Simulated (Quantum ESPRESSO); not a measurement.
## CaF2, fluorite: the electronic dielectric constant against pressure

How does ε∞, from linear response (ph.x, fixed occupations, ions clamped), follow the pressure?

Calculated with Quantum ESPRESSO 7.5, PBEsol, GBRV 1.5 ultrasoft potentials, cutoff 680 eV, Fermi–Dirac smearing 0.02 eV, k-mesh 9×9×9, no spin polarisation, no spin-orbit coupling.

Reference cell, relaxed at zero pressure with PBEsol (Fm-3m): a = 3.8320 Å, b = 3.8320 Å, c = 3.8320 Å, α = 60.00°, β = 60.00°, γ = 60.00°.

```
atom       x       y       z
  Ca  0.0000  0.0000  0.0000
   F  0.2500  0.2500  0.2500
   F  0.7500  0.7500  0.7500
```

| pressure (GPa) | V (Å³/atom) | ε∞ | gap (eV) |
| --- | --- | --- | --- |
| −4 | 13.971 | 2.282 | 6.942 |
| 0 | 13.263 | 2.315 | 7.239 |
| 5 | 12.601 | 2.350 | 7.544 |
| 10 | 12.082 | 2.380 | 7.803 |
| 20 | 11.301 | 2.432 | 8.232 |
| 30 | 10.719 | 2.476 | 8.585 |

**Question.** Give the ε∞ and the long-wavelength refractive index at x = 15, a row left out above (x is the first column).

Least squares with ε = e0 + e1 x + e2 x² gives e0 = 2.3137, e1 = 0.0072708 and e2 = −6.299e-05. At x = 15 this is 2.409, so n = √ε = 1.552. The run itself gives 2.407, so the estimate misses by 0.002; the fitted rows themselves lie up to 0.002 off the law.

Along the table the mean ε∞ and the gap move the same way, so the smallest gap doesn't set the screening here. Semilocal functionals tend to give ε∞ too large, the k-mesh wasn't converged for it (a zone-centred mesh of this size overestimates it where the gap is small), and polar lattice vibrations add to the static constant, which isn't calculated here.

Measured cost of this study's runs, whether or not they are used above (Quantum ESPRESSO's pw.x, PBEsol, CaF2, 3 atoms, k-mesh 9×9×9, cutoff 680.3 eV), all on 4 MPI ranks of Arm Neoverse V1, shared host:

| run | runs | wall time |
| --- | --- | --- |
| cell relaxation | 1 | 14 s |
| cell relaxation, bands at fixed density and linear response | 7 | 58 to 82 s each |

[Logs are printed without paths, hosts, clocks, repeated set-up lines and the standing remarks that a program may print on its own settings, such as how far it seeks lower states.]
